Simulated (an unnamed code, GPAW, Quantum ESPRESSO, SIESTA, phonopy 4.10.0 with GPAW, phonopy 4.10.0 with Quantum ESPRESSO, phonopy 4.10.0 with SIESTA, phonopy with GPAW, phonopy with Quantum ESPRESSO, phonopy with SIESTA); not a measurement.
# Ba3Mo (Fm-3m): modes at Γ in several programs

Is this structure of Ba3Mo (Fm-3m) stable at the zone centre, and do the programs agree?

Main program and level: Quantum ESPRESSO 7.5; DFT LDA, scalar-relativistic, plane waves, JTH PAW pseudopotentials (first level).

Most raw output is cut from this account.

The structure was built from a prototype and need not be the compound's stable phase.

## 1. Starting point

Symmetry: Fm-3m, No. 225, cubic system. Conventional cell: a = 9.227 Å, b = 9.227 Å, c = 9.227 Å, α = 90.00°, β = 90.00°, γ = 90.00°. Nearest to Mo lie 8 Ba at 4.00 Å. Nearest to Ba lie 8 Ba at 4.00 Å. Nearest to Ba lie 4 Ba at 4.00 Å and 4 Mo at 4.00 Å. Farther neighbours are not listed.

As a file:

```cif
data_structure
_symmetry_space_group_name_H-M 'Fm-3m'
_symmetry_Int_Tables_number 225
_cell_length_a 9.2274
_cell_length_b 9.2274
_cell_length_c 9.2274
_cell_angle_alpha 90.000
_cell_angle_beta 90.000
_cell_angle_gamma 90.000
_cell_volume 785.66
loop_
_atom_site_label
_atom_site_type_symbol
_atom_site_symmetry_multiplicity
_atom_site_Wyckoff_symbol
_atom_site_fract_x
_atom_site_fract_y
_atom_site_fract_z
_atom_site_occupancy
Mo1 Mo 4 a 0.00000 0.00000 0.00000 1
Ba1 Ba 4 b 0.00000 0.50000 0.00000 1
Ba2 Ba 8 c 0.75000 0.25000 0.75000 1
```

## 2. A probe with smearing

A cheap run with smearing and empty bands tells whether the crystal has a gap, which sets the smearing width and the k meshes later on.

This step: DFT PBEsol, scalar-relativistic, plane waves, PAW; PAW set soft_1 (unnamed code).

input.yaml

```yaml
crystal:
  lattice:
    - [-4.61369579, 0.0, 4.61369579]
    - [0.0, 4.61369579, 4.61369579]
    - [-4.61369579, 4.61369579, 0.0]
  atoms:
    - { symbol: Mo, position: [0.0, 0.0, 0.0] }
    - { symbol: Ba, position: [0.5, 0.5, 0.5] }
    - { symbol: Ba, position: [0.75, 0.75, 0.75] }
    - { symbol: Ba, position: [0.25, 0.25, 0.25] }
kpoints:
  mp_grid: { grid: [4, 4, 4] }
hamiltonian:
  xc: pbesol
  pseudopotentials: { kind: paw, paw: { folder: soft_1 }, xc_functional: pbe }
scf:
  occupations: { method: gaussian, width: 0.1 }
output:
  forces: true
  stress: true
  eigenvalues: true
```

Run with:

```console
dft run input.yaml --threads 4 --pin off --max-ram 9216MiB --backend cpu --events-out ev --progress --plain --runs-dir out
```

Run time: 2 s. Hardware: 4 threads of Intel Xeon at 2.70GHz, shared host; peak memory 0.54 GiB.

Worked out from the results:

| Item | Value |
| --- | --- |
| pressure | -4.109 GPa |
| volume per atom | 49.10 Å³ |
| gap on the k-mesh | 0 eV |

No gap opens on this mesh, so smearing is kept; the start stands at -4.1 GPa.

## 3. Relaxing the cell, Quantum ESPRESSO LDA

A level has its own equilibrium cell, which is sought here; levels that aren't relaxed below take the first one's cell. Plane waves with JTH PAW potentials: the basis doesn't move with the atoms and converges with the cutoff.

This step: DFT LDA, scalar-relativistic, plane waves, JTH PAW pseudopotentials (Quantum ESPRESSO 7.5).

relax.py

```python
import os
import numpy as np
from ase.io import read, write
from ase.calculators.espresso import Espresso, EspressoProfile
from ase.constraints import FixSymmetry
from ase.optimize import BFGS
from ase.filters import FrechetCellFilter

def calculator(label):
    return Espresso(profile=EspressoProfile(command='mpirun -n 4 pw.x -nk 4', pseudo_dir=os.path.abspath('pseudo')), directory=label,
                    pseudopotentials={'Mo': 'Mo.upf', 'Ba': 'Ba.upf'}, kpts=(8, 8, 8),
                    input_data=dict(ecutwfc=54.0, ecutrho=270.0, occupations='smearing', smearing='fd', degauss=0.00735, conv_thr=1e-10,
                                    mixing_beta=0.7, electron_maxstep=200, tprnfor=True, tstress=True, disk_io='none'))

atoms = read('POSCAR')
atoms.set_constraint(FixSymmetry(atoms, symprec=1e-3))
atoms.calc = calculator('relax')
opt = BFGS(FrechetCellFilter(atoms), trajectory='relax.traj')
if not opt.run(fmax=0.002, steps=80):
    raise RuntimeError('relaxation not converged')
print('cell', atoms.cell.cellpar().round(4), 'volume per atom', round(atoms.get_volume() / len(atoms), 4))
```

POSCAR

```
Mo Ba
 1.0000000000000000
    -4.6136957900000004    0.0000000000000000    4.6136957900000004
     0.0000000000000000    4.6136957900000004    4.6136957900000004
    -4.6136957900000004    4.6136957900000004    0.0000000000000000
 Mo  Ba 
   1   3
Direct
 -0.0000000000000000  0.0000000000000000 -0.0000000000000000
  0.5000000000000000  0.5000000000000000  0.5000000000000000
  0.7500000000000000  0.7500000000000000  0.7499999999999999
  0.2500000000000000  0.2500000000000000  0.2500000000000000
```

Run with:

```console
python relax.py
```

Relaxation path:

| step | energy less that of the first step (eV) | volume (Å³) |
| --- | --- | --- |
| 1 | 0.0000 | 196.42 |
| 2 | -0.0906 | 193.36 |
| 3 | -0.8305 | 166.42 |
| 4 | -1.2902 | 143.24 |
| 5 | -1.3764 | 125.34 |
| 6 | -1.3894 | 130.14 |
| 7 | -1.3895 | 129.59 |

| cell as run | before | after | change |
| --- | --- | --- | --- |
| a (Å) | 6.525 | 5.680 | -12.9 % |
| b (Å) | 6.525 | 5.680 | -12.9 % |
| c (Å) | 6.525 | 5.680 | -12.9 % |
| volume (Å³/atom) | 49.10 | 32.40 | -34.0 % |

Final coordinates:

```xyz
4
Lattice="-4.0165 0.0000 4.0165 0.0000 4.0165 4.0165 -4.0165 4.0165 0.0000" Properties=species:S:1:pos:R:3 pbc="T T T"
Mo    0.0000    0.0000    0.0000
Ba   -4.0165    4.0165    4.0165
Ba   -6.0247    6.0247    6.0247
Ba   -2.0082    2.0082    2.0082
```

Worked out from the results:

| Property | Result |
| --- | --- |
| volume per atom | 32.40 Å³ |

The cutoff is raised for this step, since the stress converges more slowly than the forces and a low one would shrink the cell.

## 4. Displaced cells, Quantum ESPRESSO LDA (own cell)

At the zone centre all cells move alike, so single atoms of the unit cell are moved, by 0.02 Å along the few directions that symmetry leaves unlike.

forces.py

```python
import os
import numpy as np
from ase.io import read, write
from ase.calculators.espresso import Espresso, EspressoProfile
from glob import glob

def calculator(label):
    return Espresso(profile=EspressoProfile(command='mpirun -n 4 pw.x -nk 4', pseudo_dir=os.path.abspath('pseudo')), directory=label,
                    pseudopotentials={'Mo': 'Mo.upf', 'Ba': 'Ba.upf'}, kpts=(8, 8, 8),
                    input_data=dict(ecutwfc=40.0, ecutrho=200.0, occupations='smearing', smearing='fd', degauss=0.00735, conv_thr=1e-10,
                                    mixing_beta=0.7, electron_maxstep=200, tprnfor=True, tstress=False, disk_io='none'))

forces = []
for name in sorted(glob('POSCAR-*')):
    atoms = read(name, format='vasp')
    atoms.calc = calculator(name.replace('POSCAR', 'disp'))
    forces.append(atoms.get_forces())
    print(name, 'energy', round(atoms.get_potential_energy(), 6), 'eV  largest force', round(float(abs(forces[-1]).max()), 5), 'eV/A', flush=True)
np.save('forces.npy', np.array(forces))
```

POSCAR

```
Mo Ba
 1.0000000000000000
    -4.0164853999999988    0.0000000000000000    4.0164853999999988
     0.0000000000000000    4.0164853999999988    4.0164853999999997
    -4.0164853999999988    4.0164853999999979    0.0000000000000000
 Mo  Ba 
   1   3
Direct
 -0.0000000000000000  0.0000000000000000  0.0000000000000000
  0.4999999999999999  0.5000000000000000  0.5000000000000001
  0.7500000000000001  0.7499999999999999  0.7499999999999999
  0.2499999999999999  0.2500000000000000  0.2500000000000001
```

displace.py

```python
import phonopy
from phonopy.interface.calculator import read_crystal_structure, write_supercells_with_displacements

cell, info = read_crystal_structure('POSCAR', interface_mode='vasp')
ph = phonopy.Phonopy(cell, supercell_matrix=[1, 1, 1], primitive_matrix='P')
ph.generate_displacements(distance=0.02)
write_supercells_with_displacements('vasp', ph.supercell, ph.supercells_with_displacements)
ph.save('phonopy_disp.yaml')
print(len(ph.supercells_with_displacements), 'displaced supercells of', len(ph.supercell), 'atoms')
```

Run with:

```console
python displace.py
python forces.py
```

The largest force components lie between 0.0066 and 0.030 eV/Å. The forces are taken at 40 Ry, well under the cutoff of the relaxation, so they carry a larger basis error.

## 5. From forces to phonons, Quantum ESPRESSO LDA (own cell)

Forces over shifts give the constants, symmetry fills in the rest, and the drift of the forces is removed so that the acoustic modes vanish at Γ.

phonons.py

```python
import numpy as np
import phonopy

ph = phonopy.load('phonopy_disp.yaml', produce_fc=False, is_nac=False)
f = np.load('forces.npy')
ph.forces = f - f.mean(axis=1, keepdims=True)
ph.produce_force_constants()
ph.symmetrize_force_constants()
ph.run_qpoints([[0, 0, 0]])
print('THz', np.round(ph.qpoints.frequencies[0], 3))
ph.set_irreps([0, 0, 0], degeneracy_tolerance=0.05)
ph.show_irreps()
```

Run with:

```console
python phonons.py
```

Numbers from this step:

```
highest optical zone-centre mode (no LO-TO term) : 88 cm⁻¹
lowest optical zone-centre mode                  : 15.89 cm⁻¹
```

No LO-TO term; unit eigenvectors of the mass-weighted matrix. The modes at Γ (shares of kinetic energy by element, %):

```
mode  frequency (cm⁻¹)  symmetry  Mo %  Ba %
   1               0.0       T1u    19    81
   2               0.0       T1u    19    81
   3               0.0       T1u    19    81
   4              15.9       T1u    77    23
   5              15.9       T1u    77    23
   6              15.9       T1u    77    23
   7              70.8       T2g     0   100
   8              70.8       T2g     0   100
   9              70.8       T2g     0   100
  10              88.0       T1u     4    96
  11              88.0       T1u     4    96
  12              88.0       T1u     4    96
```

Displacements in mode 4 (15.9 cm⁻¹), the largest set to 1:
```
Mo1  1.00  0.00  0.00
Ba2 -0.42  0.00  0.00
Ba3 -0.14  0.00  0.00
Ba4 -0.14  0.00  0.00
```

Displacements in mode 8 (70.8 cm⁻¹), the largest set to 1:
```
Mo1  0.00  0.00  0.00
Ba2  0.00  0.00  0.00
Ba3  1.00 -0.10 -0.31
Ba4 -1.00  0.10  0.31
```

The lowest optical mode at Γ lies at 16 cm⁻¹.

## 6. Relaxing the cell, GPAW LDA

A level has its own equilibrium cell, which is sought here; levels that aren't relaxed below take the first one's cell. Plane waves don't move with the atoms and converge with the cutoff; the PAW setups add fixed atomic parts.

This step: DFT LDA, scalar-relativistic, plane waves, GPAW PAW setups (GPAW 26.7.0).

relax.py

```python
import os
import numpy as np
from ase.io import read, write
from gpaw import GPAW, PW, FermiDirac
from ase.constraints import FixSymmetry
from ase.optimize import BFGS
from ase.filters import FrechetCellFilter

def calculator(label):
    return GPAW(mode=PW(650), xc='LDA', kpts={'size': (10, 10, 10), 'gamma': True}, occupations=FermiDirac(0.1),
                convergence={'forces': 1e-4, 'density': 1e-7}, maxiter=200, txt=label + '.txt')

atoms = read('POSCAR')
atoms.set_constraint(FixSymmetry(atoms, symprec=1e-3))
atoms.calc = calculator('relax')
opt = BFGS(FrechetCellFilter(atoms), trajectory='relax.traj')
if not opt.run(fmax=0.002, steps=80):
    raise RuntimeError('relaxation not converged')
print('cell', atoms.cell.cellpar().round(4), 'volume per atom', round(atoms.get_volume() / len(atoms), 4))
```

POSCAR is that of step 4.

Run with:

```console
mpirun -n 4 gpaw python relax.py
```

Relaxation path:

```
step  energy less that of the first step (eV)  volume (Å³)
   1                                   0.0000       129.59
   2                                   0.0000       129.56
   3                                  -0.0001       129.14
```

| conventional cell, symmetrised | before | after | change |
| --- | --- | --- | --- |
| a (Å) | 8.033 | 8.024 | -0.1 % |
| b (Å) | 8.033 | 8.024 | -0.1 % |
| c (Å) | 8.033 | 8.024 | -0.1 % |
| volume (Å³/atom) | 32.40 | 32.28 | -0.3 % |

Final coordinates:

```
Mo Ba
1.0
    -4.01184    0.00000    4.01184
     0.00000    4.01184    4.01184
    -4.01184    4.01184    0.00000
Mo Ba
1 3
Direct
  0.00000 0.00000 0.00000
  0.50000 0.50000 0.50000
  0.75000 0.75000 0.75000
  0.25000 0.25000 0.25000
```

Worked out from the results:

- volume per atom: 32.28 Å³

Its volume is 0.3 % below that of the first level. The cutoff is raised for this step, since the stress converges more slowly than the forces and a low one would shrink the cell.

## 7. Displaced cells, GPAW LDA (own cell)

forces.py

```python
import os
import numpy as np
from ase.io import read, write
from gpaw import GPAW, PW, FermiDirac
from glob import glob
from ase.parallel import parprint, world

def calculator(label):
    return GPAW(mode=PW(600), xc='LDA', kpts={'size': (10, 10, 10), 'gamma': True}, occupations=FermiDirac(0.1),
                convergence={'forces': 1e-4, 'density': 1e-7}, maxiter=200, txt=label + '.txt')

forces = []
for name in sorted(glob('POSCAR-*')):
    atoms = read(name, format='vasp')
    atoms.calc = calculator(name.replace('POSCAR', 'disp'))
    forces.append(atoms.get_forces())
    parprint(name, 'energy', round(atoms.get_potential_energy(), 6), 'eV  largest force', round(float(abs(forces[-1]).max()), 5), 'eV/A', flush=True)
if world.rank == 0:
    np.save('forces.npy', np.array(forces))
```

POSCAR

```
Mo Ba
 1.0000000000000000
    -4.0118357000000007    0.0000000000000000    4.0118357000000016
     0.0000000000000000    4.0118356999999989    4.0118357000000007
    -4.0118357000000007    4.0118356999999998    0.0000000000000000
 Mo  Ba 
   1   3
Direct
  0.0000000000000000  0.0000000000000000  0.0000000000000000
  0.5000000000000000  0.4999999999999999  0.5000000000000000
  0.7500000000000001  0.7499999999999999  0.7500000000000000
  0.2500000000000000  0.2499999999999999  0.2500000000000000
```

displace.py is that of step 4.

Run with:

```console
python displace.py
mpirun -n 4 gpaw python forces.py
```

Worked out from the results:

```yaml
net_force_left_over_by_displaced_cell: 0, 0, 0 eV/Å
```

The largest force components lie between 0.0066 and 0.030 eV/Å.

## 8. Force constants by phonopy, GPAW LDA (own cell)

phonons.py is that of step 5.

Run with:

```console
python phonons.py
```

Worked out from the results:

```yaml
highest_optical_zone_centre_mode_no_lo_to_term: 87.42 cm⁻¹
lowest_optical_zone_centre_mode: 13.51 cm⁻¹
```

No LO-TO term; unit eigenvectors of the mass-weighted matrix. The modes at Γ (shares of kinetic energy by element, %):

```csv
mode,frequency (cm⁻¹),symmetry,Mo %,Ba %
1,0.0,T1u,19,81
2,0.0,T1u,19,81
3,0.0,T1u,19,81
4,13.5,T1u,77,23
5,13.5,T1u,77,23
6,13.5,T1u,77,23
7,70.5,T2g,0,100
8,70.5,T2g,0,100
9,70.5,T2g,0,100
10,87.4,T1u,4,96
11,87.4,T1u,4,96
12,87.4,T1u,4,96
```

The highest optical mode goes from 88.0 cm⁻¹ in the first level to 87.4 cm⁻¹, in a cell 0.3 % smaller.

## 9. Side by side: Quantum ESPRESSO LDA JTH PAW 40 (own cell) and GPAW LDA 600 (own cell)

Modes are matched by rank at each shared wavevector, so modes of unlike symmetry can be paired where their order differs.

Numbers from this step:

| Item | Value |
| --- | --- |
| root-mean-square difference | 1.42 cm⁻¹ |
| largest difference | 2.38 cm⁻¹ |

Mode numbers are those of the first run; the acoustic modes at Γ are left out. Frequencies side by side, by row:

| q (reciprocal lattice) | mode | Quantum ESPRESSO LDA JTH PAW 40 (own cell) (cm⁻¹) | GPAW LDA 600 (own cell) (cm⁻¹) |
| --- | --- | --- | --- |
| 0 0 0 | 4 | 15.89 | 13.51 |
| 0 0 0 | 5 | 15.89 | 13.51 |
| 0 0 0 | 6 | 15.89 | 13.51 |
| 0 0 0 | 7 | 70.79 | 70.51 |
| 0 0 0 | 8 | 70.79 | 70.51 |
| 0 0 0 | 9 | 70.79 | 70.51 |
| 0 0 0 | 10 | 88 | 87.42 |
| 0 0 0 | 11 | 88 | 87.42 |
| 0 0 0 | 12 | 88 | 87.42 |

The largest difference on the solved modes is 2.4 cm⁻¹, 2.7 % of the first level's highest frequency.

## 10. Displaced cells, SIESTA PBEsol TZP

Strictly confined atomic orbitals (TZP) keep the basis small; forces then carry an error of the basis and a ripple from the real-space grid.

This step: DFT PBEsol, numerical atomic orbitals (TZP), PseudoDojo norm-conserving pseudopotentials converted to PSML (SIESTA 5.4.2).

forces.py

```python
import os
import numpy as np
from ase.io import read, write
from ase.units import Rydberg
from ase.calculators.siesta import Siesta
from ase.calculators.siesta.parameters import Species
from glob import glob

def calculator(label):
    return Siesta(label='siesta', directory=label, command='mpirun -n 4 siesta < PREFIX.fdf > PREFIX.out', xc='PBEsol', basis_set='TZP',
                  energy_shift=0.02 * Rydberg, mesh_cutoff=800 * Rydberg, spin='non-polarized', pseudo_path=os.path.abspath('pseudo'), symlink_pseudos=True,
                  species=[Species(symbol=e, basis_set='TZP', pseudopotential=e + '.psml') for e in ['Mo', 'Ba']],
                  fdf_arguments={'kgrid.MonkhorstPack': ['10 0 0 0.0', '0 10 0 0.0', '0 0 10 0.0'], 'SCF.DM.Tolerance': 1e-6, 'MaxSCFIterations': 200, 'SCF.MustConverge': True,
                                 'ElectronicTemperature': '0.1 eV', 'SCF.Mixer.Weight': 0.2, 'SCF.Mixer.History': 8, 'Diag.ParallelOverK': True,
                                 'Grid.CellSampling': ['0.5 0.5 0.0', '0.5 0.0 0.5', '0.0 0.5 0.5']})

forces = []
for name in sorted(glob('POSCAR-*')):
    atoms = read(name, format='vasp')
    atoms.calc = calculator(name.replace('POSCAR', 'disp'))
    forces.append(atoms.get_forces())
    print(name, 'energy', round(atoms.get_potential_energy(), 6), 'eV  largest force', round(float(abs(forces[-1]).max()), 5), 'eV/A', flush=True)
np.save('forces.npy', np.array(forces))
```

POSCAR

```
Mo Ba
 1.0000000000000000
    -4.0164853999999988    0.0000000000000000    4.0164853999999988
     0.0000000000000000    4.0164853999999988    4.0164853999999997
    -4.0164853999999988    4.0164853999999979    0.0000000000000000
 Mo  Ba 
   1   3
Direct
 -0.0000000000000000  0.0000000000000000  0.0000000000000000
  0.4999999999999999  0.5000000000000000  0.5000000000000001
  0.7500000000000001  0.7499999999999999  0.7499999999999999
  0.2499999999999999  0.2500000000000000  0.2500000000000001
```

displace.py is that of step 7.

Run with:

```console
python displace.py
python forces.py
```

Worked out from the results:

* net force left over, by displaced cell: 9.50e-4, 7.00e-5, 8.80e-4 eV/Å

The largest force components lie between 0.075 and 0.14 eV/Å.

## 11. Force constants by phonopy, SIESTA PBEsol TZP

phonons.py is that of step 8.

Run with:

```console
python phonons.py
```

Numbers from this step:

| Item | Value |
| --- | --- |
| highest optical zone-centre mode (no LO-TO term) | 169.3 cm⁻¹ |
| lowest optical zone-centre mode | 116.4 cm⁻¹ |

[end of part 1 of 2]

[Host names and launcher messages were left out of these logs when they were recorded.]

[Logs are printed without paths, hosts, clocks, repeated set-up lines and the standing remarks that a program may print on its own settings, such as how far it seeks lower states.]

[Hosts, paths, dates, database ids (printed as entryN), source tags and the programs' standing remarks are cut or masked in the printed files.]
